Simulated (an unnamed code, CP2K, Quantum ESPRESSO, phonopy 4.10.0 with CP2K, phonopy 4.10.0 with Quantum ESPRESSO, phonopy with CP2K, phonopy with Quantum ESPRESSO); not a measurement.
# SiTe2 (P-6m2): what a setting does to phonons from forces

Aim: how the phonons of SiTe2 (P-6m2) from displaced cells move with one setting.

Method: DFT LDA, plane waves, GBRV ultrasoft pseudopotentials (first level), in Quantum ESPRESSO 7.5.

This is a report of a sequence of runs, with most program output left out.

## 1. Set-up

The cell holds 3 atoms: 1 Si and 2 Te. Cell: a = 3.680 Å, b = 3.680 Å, c = 20.000 Å, α = 90.0°, β = 90.0°, γ = 120.0°. Vacuum lies along c.

## 2. A first look

A cheap run with smearing and empty bands tells whether the crystal has a gap, which sets the smearing width and the k meshes later on.

This step: DFT LDA, scalar-relativistic, plane waves, PAW; PAW set soft_1 (unnamed code).

Contents of input.yaml:

```yaml
crystal:
  lattice:
    - [3.68, 0.0, 0.0]
    - [-1.84, 3.18697, 0.0]
    - [0.0, 0.0, 20.0]
  atoms:
    - { symbol: Si, position: [0.333333, 0.666667, 0.5] }
    - { symbol: Te, position: [0.666667, 0.333333, 0.59] }
    - { symbol: Te, position: [0.666667, 0.333333, 0.41] }
kpoints:
  mp_grid: { grid: [6, 6, 1] }
hamiltonian:
  xc: lda
  pseudopotentials: { kind: paw, paw: { folder: soft_1 }, xc_functional: pbe }
scf:
  occupations: { method: gaussian, width: 0.1 }
output:
  forces: true
  stress: true
  eigenvalues: true
```

Run with:

```sh
> dft run input.yaml --threads 4 --pin off --max-ram 9216MiB --backend cpu --events-out ev --progress --plain --runs-dir out
```

Run time: 1.3 s. Hardware: 4 threads of Arm Neoverse V1, shared host; peak memory 0.34 GiB.

Numbers from this step:

```yaml
gap_on_the_k_mesh: 0 eV
area_per_atom: 3.909 Å²
```

No gap opens on this mesh, so smearing is kept.

## 3. Relaxing the cell, Quantum ESPRESSO LDA

A level has its own equilibrium cell, which is sought here; levels that aren't relaxed below take the first one's cell. Plane waves with GBRV ultrasoft potentials: the basis doesn't move with the atoms and converges with the cutoff.

This step: DFT LDA, plane waves, GBRV ultrasoft pseudopotentials (Quantum ESPRESSO 7.5).

Contents of relax.py:

```python
import os
import numpy as np
from ase.io import read, write
from ase.calculators.espresso import Espresso, EspressoProfile
from ase.constraints import FixSymmetry
from ase.optimize import BFGS
from ase.filters import FrechetCellFilter

def calculator(label):
    return Espresso(profile=EspressoProfile(command='mpirun -n 4 pw.x -nk 4', pseudo_dir=os.path.abspath('pseudo')), directory=label,
                    pseudopotentials={'Si': 'Si.upf', 'Te': 'Te.upf'}, kpts=(15, 15, 1),
                    input_data=dict(ecutwfc=54.0, ecutrho=324.0, occupations='smearing', smearing='fd', degauss=0.00735, conv_thr=1e-10,
                                    mixing_beta=0.7, electron_maxstep=200, tprnfor=True, tstress=True, disk_io='none'))

atoms = read('POSCAR')
atoms.set_constraint(FixSymmetry(atoms, symprec=1e-3))
atoms.calc = calculator('relax')
opt = BFGS(FrechetCellFilter(atoms, mask=[1, 1, 0, 0, 0, 1]), trajectory='relax.traj')
if not opt.run(fmax=0.002, steps=80):
    raise RuntimeError('relaxation not converged')
print('cell', atoms.cell.cellpar().round(4), 'volume per atom', round(atoms.get_volume() / len(atoms), 4))
```

Contents of POSCAR:

```
Si Te
 1.0000000000000000
     3.6800000000000002    0.0000000000000000    0.0000000000000000
    -1.8400000000000001    3.1869700000000001    0.0000000000000000
     0.0000000000000000    0.0000000000000000   20.0000000000000000
 Si  Te 
   1   2
Direct
  0.3333329999999999  0.6666669999999999  0.5000000000000000
  0.6666670000000000  0.3333330000000000  0.5900000000000000
  0.6666670000000000  0.3333330000000000  0.4100000000000000
```

Run with:

```sh
> python relax.py
```

The steps of the relaxation:

```csv
step,energy less that of the first step (eV),largest force (eV/Å),volume (Å³)
1,0.0000,0.0973,234.56
2,-0.0140,0.1235,232.98
3,-0.1025,0.4620,212.34
4,-0.1089,0.3828,214.50
5,-0.1189,0.2348,215.31
6,-0.1282,0.0482,214.00
7,-0.1297,0.0029,212.45
8,-0.1298,0.0034,211.99
9,-0.1298,0.0005,211.96
```

```csv
cell as run,before,after,change
a (Å),3.680,3.498,-4.9 %
b (Å),3.680,3.498,-4.9 %
```

The atoms that moved most (Å, along periodic axes as changes of fractional coordinates times the final cell, across vacuum about the mean position):

```csv
atom,dx,dy,dz,length
Te2,0.000,0.000,0.090,0.090
Te3,0.000,0.000,-0.090,0.090
```

The relaxed structure:

```
Si Te
1.0
     3.49818    0.00000    0.00000
    -1.74909    3.02951    0.00000
     0.00000    0.00000   20.00000
Si Te
1 2
Direct
  0.33333 0.66667 0.50000
  0.66667 0.33333 0.59452
  0.66667 0.33333 0.40548
```

Numbers from this step:

- area per atom: 3.533 Å²

The cutoff is raised for this step, since the stress converges more slowly than the forces and a low one would shrink the cell.

## 4. Displaced cells, Quantum ESPRESSO LDA (own cell)

At the zone centre all cells move alike, so single atoms of the unit cell are moved, by 0.02 Å along the few directions that symmetry leaves unlike. A plane-wave run of another program serves as the yardstick of the series.

Contents of forces.py:

```python
import os
import numpy as np
from ase.io import read, write
from ase.calculators.espresso import Espresso, EspressoProfile
from glob import glob

def calculator(label):
    return Espresso(profile=EspressoProfile(command='mpirun -n 4 pw.x -nk 4', pseudo_dir=os.path.abspath('pseudo')), directory=label,
                    pseudopotentials={'Si': 'Si.upf', 'Te': 'Te.upf'}, kpts=(15, 15, 1),
                    input_data=dict(ecutwfc=40.0, ecutrho=240.0, occupations='smearing', smearing='fd', degauss=0.00735, conv_thr=1e-10,
                                    mixing_beta=0.7, electron_maxstep=200, tprnfor=True, tstress=False, disk_io='none'))

forces = []
for name in sorted(glob('POSCAR-*')):
    atoms = read(name, format='vasp')
    atoms.calc = calculator(name.replace('POSCAR', 'disp'))
    forces.append(atoms.get_forces())
    print(name, 'energy', round(atoms.get_potential_energy(), 6), 'eV  largest force', round(float(abs(forces[-1]).max()), 5), 'eV/A', flush=True)
np.save('forces.npy', np.array(forces))
```

Contents of POSCAR:

```
Si Te
 1.0000000000000000
     3.4981782068329856    0.0000000000000000    0.0000000000000000
    -1.7490891034164928    3.0295111940824602    0.0000000000000000
     0.0000000000000000    0.0000000000000000   20.0000000000000000
 Si  Te 
   1   2
Direct
  0.3333333333333334  0.6666666666666666  0.5000000000000000
  0.6666666666666666  0.3333333333333334  0.5945152000000000
  0.6666666666666666  0.3333333333333334  0.4054848000000000
```

Contents of displace.py:

```python
import phonopy
from phonopy.interface.calculator import read_crystal_structure, write_supercells_with_displacements

cell, info = read_crystal_structure('POSCAR', interface_mode='vasp')
ph = phonopy.Phonopy(cell, supercell_matrix=[1, 1, 1], primitive_matrix='P')
ph.generate_displacements(distance=0.02, is_diagonal=False)
write_supercells_with_displacements('vasp', ph.supercell, ph.supercells_with_displacements)
ph.save('phonopy_disp.yaml')
print(len(ph.supercells_with_displacements), 'displaced supercells of', len(ph.supercell), 'atoms')
```

Run with:

```sh
> python displace.py
> python forces.py
```

The largest force components lie between 0.030 and 0.086 eV/Å. The forces are taken at 40 Ry, well under the cutoff of the relaxation, so they carry a larger basis error.

## 5. From forces to phonons, Quantum ESPRESSO LDA (own cell)

Forces over shifts give the constants, symmetry fills in the rest, and the drift of the forces is removed so that the acoustic modes vanish at Γ.

Contents of phonons.py:

```python
import numpy as np
import phonopy

ph = phonopy.load('phonopy_disp.yaml', produce_fc=False, is_nac=False)
f = np.load('forces.npy')
ph.forces = f - f.mean(axis=1, keepdims=True)
ph.produce_force_constants()
ph.symmetrize_force_constants()
ph.run_qpoints([[0, 0, 0]])
print('THz', np.round(ph.qpoints.frequencies[0], 3))
ph.set_irreps([0, 0, 0], degeneracy_tolerance=0.05)
ph.show_irreps()
```

Run with:

```sh
> python phonons.py
```

Worked out from the results:

```
highest optical zone-centre mode (no LO-TO term) : 189.7 cm⁻¹
lowest optical zone-centre mode                  : 59.92 cm⁻¹
```

No LO-TO term; unit eigenvectors of the mass-weighted matrix. The modes at Γ (shares of kinetic energy by element, %):

```csv
mode,frequency (cm⁻¹),Si %,Te %
1,0.0,10,90
2,0.0,10,90
3,0.0,10,90
4,59.9,0,100
5,59.9,0,100
6,120.2,0,100
7,165.7,90,10
8,165.7,90,10
9,189.7,90,10
```

Displacements in mode 5 (59.9 cm⁻¹), the largest set to 1:
```
Si1  0.00  0.00  0.00
Te2  0.00 -1.00  0.00
Te3  0.00  1.00  0.00
```

Displacements in mode 8 (165.7 cm⁻¹), the largest set to 1:
```
Si1  0.00  1.00  0.00
Te2  0.00 -0.11  0.00
Te3  0.00 -0.11  0.00
```

The lowest optical mode at Γ lies at 60 cm⁻¹.

## 6. Displaced cells, shift 0.02 Å

A small shift can drown in the noise of the forces and a large one picks up anharmonic terms, so the shift is scanned. Gaussian orbitals (DZVP-MOLOPT-SR-GTH) carry the states and a plane-wave grid the density; both limit the forces.

This step: DFT LDA, Gaussian and plane waves, DZVP-MOLOPT-SR-GTH basis, GTH pseudopotentials (CP2K 2026.2).

Contents of forces.py:

```python
import os
import numpy as np
from ase.io import read, write
from ase.units import Rydberg
from ase.calculators.cp2k import CP2K
from glob import glob

INP = '''&FORCE_EVAL
 &DFT
  &XC
   &XC_FUNCTIONAL PADE
   &END
  &END
  &MGRID
   REL_CUTOFF 60
  &END
  &QS
   EPS_DEFAULT 1E-12
  &END
  &KPOINTS
   SCHEME MONKHORST-PACK 15 15 1
   GAMMA_CENTERED T
  &END
  &SCF
   EPS_SCF 2E-8
   SCF_GUESS ATOMIC
   ADDED_MOS 8
   &DIAGONALIZATION
   &END
   &MIXING
    METHOD BROYDEN_MIXING
    ALPHA 0.2
    NBUFFER 10
   &END
   &SMEAR
    METHOD FERMI_DIRAC
    ELECTRONIC_TEMPERATURE 1160
   &END
  &END
 &END
&END'''

def calculator(label):
    return CP2K(command='mpirun -n 4 cp2k.psmp -s', label=label, xc=None, basis_set='DZVP-MOLOPT-SR-GTH', basis_set_file='BASIS_MOLOPT',
                potential_file='GTH_POTENTIALS', pseudo_potential='GTH-PADE', cutoff=800 * Rydberg, max_scf=200,
                stress_tensor=False, print_level='MEDIUM', inp=INP)

forces = []
for name in sorted(glob('POSCAR-*')):
    atoms = read(name, format='vasp')
    atoms.calc = calculator(name.replace('POSCAR', 'disp'))
    forces.append(atoms.get_forces())
    print(name, 'energy', round(atoms.get_potential_energy(), 6), 'eV  largest force', round(float(abs(forces[-1]).max()), 5), 'eV/A', flush=True)
    atoms.calc.close()
np.save('forces.npy', np.array(forces))
```

POSCAR is that of step 4.

displace.py is that of step 4.

Run with:

```sh
> python displace.py
> python forces.py
```

The largest force components lie between 0.029 and 0.084 eV/Å.

## 7. Force constants by phonopy, shift 0.02 Å

phonons.py is that of step 5.

Run with:

```sh
> python phonons.py
```

The highest optical mode goes from 190 cm⁻¹ in the first run to 175 cm⁻¹ in the same cell.

## 8. The two compared: Quantum ESPRESSO LDA GBRV ultrasoft 40 (own cell) and CP2K LDA DZVP-MOLOPT-SR-GTH 800, shift 0.02 A

Modes are matched by rank at each shared wavevector, so modes of unlike symmetry can be paired where their order differs.

Worked out from the results:

| Property | Result |
| --- | --- |
| root-mean-square difference | 6.2 cm⁻¹ |
| largest difference | 14.4 cm⁻¹ |

Mode numbers are those of the first run; the acoustic modes at Γ are left out. Frequencies side by side, by row:

```csv
q (reciprocal lattice),mode,Quantum ESPRESSO LDA GBRV ultrasoft 40 (own cell) (cm⁻¹),"CP2K LDA DZVP-MOLOPT-SR-GTH 800, shift 0.02 A (cm⁻¹)"
0 0 0,4,59.92,59.38
0 0 0,5,59.92,59.38
0 0 0,6,120.2,118
0 0 0,7,165.7,162.7
0 0 0,8,165.7,162.7
0 0 0,9,189.7,175.3
```

The largest difference on the solved modes is 14.4 cm⁻¹, 7.6 % of the first level's highest frequency, between 190 and 175 cm⁻¹ as paired by rank.

## 9. Displaced cells, shift 0.001 Å

forces.py is that of step 6.

POSCAR is that of step 6.

displace.py: that of step 6 with these lines changed.

```diff
@@ -5,3 +5,3 @@
 ph = phonopy.Phonopy(cell, supercell_matrix=[1, 1, 1], primitive_matrix='P')
-ph.generate_displacements(distance=0.02, is_diagonal=False)
+ph.generate_displacements(distance=0.001, is_diagonal=False)
 write_supercells_with_displacements('vasp', ph.supercell, ph.supercells_with_displacements)
```

Run with:

```sh
> python displace.py
> python forces.py
```

The largest force components lie between 0.0015 and 0.0064 eV/Å; forces this small want a tight SCF.

## 10. Force constants by phonopy, shift 0.001 Å

phonons.py is that of step 7.

Run with:

```sh
> python phonons.py
```

The highest optical mode goes from 190 cm⁻¹ in the first run to 175 cm⁻¹ in the same cell.

## 11. Side by side: Quantum ESPRESSO LDA GBRV ultrasoft 40 (own cell) and CP2K LDA DZVP-MOLOPT-SR-GTH 800, shift 0.001 A

Modes are paired by rank here, not by symmetry.

Worked out from the results:

| Quantity | Value |
| --- | --- |
| root-mean-square difference | 6.22 cm⁻¹ |
| largest difference | 14.38 cm⁻¹ |

Mode numbers are those of the first run; the acoustic modes at Γ are left out. Frequencies side by side, by row:

```csv
q (reciprocal lattice),mode,Quantum ESPRESSO LDA GBRV ultrasoft 40 (own cell) (cm⁻¹),"CP2K LDA DZVP-MOLOPT-SR-GTH 800, shift 0.001 A (cm⁻¹)"
0 0 0,4,59.92,59.38
0 0 0,5,59.92,59.38
0 0 0,6,120.2,117.9
0 0 0,7,165.7,162.6
0 0 0,8,165.7,162.6
0 0 0,9,189.7,175.3
```

The largest difference on the solved modes is 14.4 cm⁻¹, 7.6 % of the first level's highest frequency, between 190 and 175 cm⁻¹ as paired by rank.

## 12. Forces on displaced atoms, shift 0.005 Å

forces.py is that of step 9.

POSCAR is that of step 9.

displace.py: that of step 9 with these lines changed.

```diff
@@ -5,3 +5,3 @@
 ph = phonopy.Phonopy(cell, supercell_matrix=[1, 1, 1], primitive_matrix='P')
-ph.generate_displacements(distance=0.001, is_diagonal=False)
+ph.generate_displacements(distance=0.005, is_diagonal=False)
 write_supercells_with_displacements('vasp', ph.supercell, ph.supercells_with_displacements)
```

Run with:

```sh
> python displace.py
> python forces.py
```

The largest force components lie between 0.0072 and 0.022 eV/Å.

## 13. Force constants by phonopy, shift 0.005 Å

phonons.py is that of step 10.

Run with:

```sh
> python phonons.py
```

The highest optical mode goes from 190 cm⁻¹ in the first run to 175 cm⁻¹ in the same cell.

## 14. The two compared: Quantum ESPRESSO LDA GBRV ultrasoft 40 (own cell) and CP2K LDA DZVP-MOLOPT-SR-GTH 800, shift 0.005 A

Worked out from the results:

```yaml
largest_difference: 14.39 cm⁻¹
```

Mode numbers are those of the first run; the acoustic modes at Γ are left out. Frequencies side by side, by row:

```csv
q (reciprocal lattice),mode,Quantum ESPRESSO LDA GBRV ultrasoft 40 (own cell) (cm⁻¹),"CP2K LDA DZVP-MOLOPT-SR-GTH 800, shift 0.005 A (cm⁻¹)"
0 0 0,4,59.92,59.38
0 0 0,5,59.92,59.38
0 0 0,6,120.2,117.9
0 0 0,7,165.7,162.6
0 0 0,8,165.7,162.6
0 0 0,9,189.7,175.3
```

The largest difference on the solved modes is 14.4 cm⁻¹, 7.6 % of the first level's highest frequency, between 190 and 175 cm⁻¹ as paired by rank.

## 15. Displaced cells, shift 0.05 Å

forces.py is that of step 12.

POSCAR is that of step 12.

displace.py: that of step 12 with these lines changed.

```diff
@@ -5,3 +5,3 @@
 ph = phonopy.Phonopy(cell, supercell_matrix=[1, 1, 1], primitive_matrix='P')
-ph.generate_displacements(distance=0.005, is_diagonal=False)
+ph.generate_displacements(distance=0.05, is_diagonal=False)
 write_supercells_with_displacements('vasp', ph.supercell, ph.supercells_with_displacements)
```

Run with:

```sh
> python displace.py
> python forces.py
```

The largest force components lie between 0.072 and 0.21 eV/Å.

## 16. From forces to phonons, shift 0.05 Å

phonons.py is that of step 13.

Run with:

```sh
> python phonons.py
```

The highest optical mode goes from 190 cm⁻¹ in the first run to 175 cm⁻¹ in the same cell.

## 17. Side by side: Quantum ESPRESSO LDA GBRV ultrasoft 40 (own cell) and CP2K LDA DZVP-MOLOPT-SR-GTH 800, shift 0.05 A

Worked out from the results:

```yaml
root_mean_square_difference: 6.08 cm⁻¹
largest_difference: 14.42 cm⁻¹
```

Mode numbers are those of the first run; the acoustic modes at Γ are left out. Frequencies side by side, by row:

```csv
q (reciprocal lattice),mode,Quantum ESPRESSO LDA GBRV ultrasoft 40 (own cell) (cm⁻¹),"CP2K LDA DZVP-MOLOPT-SR-GTH 800, shift 0.05 A (cm⁻¹)"
0 0 0,4,59.92,59.38
0 0 0,5,59.92,59.38
0 0 0,6,120.2,118.7
0 0 0,7,165.7,163.3
0 0 0,8,165.7,163.3
0 0 0,9,189.7,175.3
```

The largest difference on the solved modes is 14.4 cm⁻¹, 7.6 % of the first level's highest frequency, between 190 and 175 cm⁻¹ as paired by rank.

## 18. Displaced cells, shift 0.1 Å

forces.py is that of step 15.

POSCAR is that of step 15.

displace.py: that of step 15 with these lines changed.

```diff
@@ -5,3 +5,3 @@
 ph = phonopy.Phonopy(cell, supercell_matrix=[1, 1, 1], primitive_matrix='P')
-ph.generate_displacements(distance=0.05, is_diagonal=False)
+ph.generate_displacements(distance=0.1, is_diagonal=False)
 write_supercells_with_displacements('vasp', ph.supercell, ph.supercells_with_displacements)
```

Run with:

```sh
> python displace.py
> python forces.py
```

The largest force components lie between 0.15 and 0.47 eV/Å.

## 19. Force constants by phonopy, shift 0.1 Å

phonons.py is that of step 16.

Run with:

```sh
> python phonons.py
```

The highest optical mode goes from 190 cm⁻¹ in the first run to 176 cm⁻¹ in the same cell.

## 20. The two compared: Quantum ESPRESSO LDA GBRV ultrasoft 40 (own cell) and CP2K LDA DZVP-MOLOPT-SR-GTH 800, shift 0.1 A

Numbers from this step:

```yaml
root_mean_square_difference: 5.69 cm⁻¹
largest_difference: 13.88 cm⁻¹
```

Mode numbers are those of the first run; the acoustic modes at Γ are left out. Frequencies side by side, by row:

```csv
q (reciprocal lattice),mode,Quantum ESPRESSO LDA GBRV ultrasoft 40 (own cell) (cm⁻¹),"CP2K LDA DZVP-MOLOPT-SR-GTH 800, shift 0.1 A (cm⁻¹)"
0 0 0,4,59.92,59.37
0 0 0,5,59.92,59.37
0 0 0,6,120.2,120.8
0 0 0,7,165.7,165.2
0 0 0,8,165.7,165.2
0 0 0,9,189.7,175.8
```

The largest difference on the solved modes is 13.9 cm⁻¹, 7.3 % of the first level's highest frequency, between 190 and 176 cm⁻¹ as paired by rank.

(Part 1 of 2 ends here.)

[Host names and launcher messages were left out of these logs when they were recorded.]

[Logs are printed without paths, hosts, clocks, repeated set-up lines and the standing remarks that a program may print on its own settings, such as how far it seeks lower states.]

[Hosts, paths, dates, database ids (printed as entryN), source tags and the programs' standing remarks are cut or masked in the printed files.]
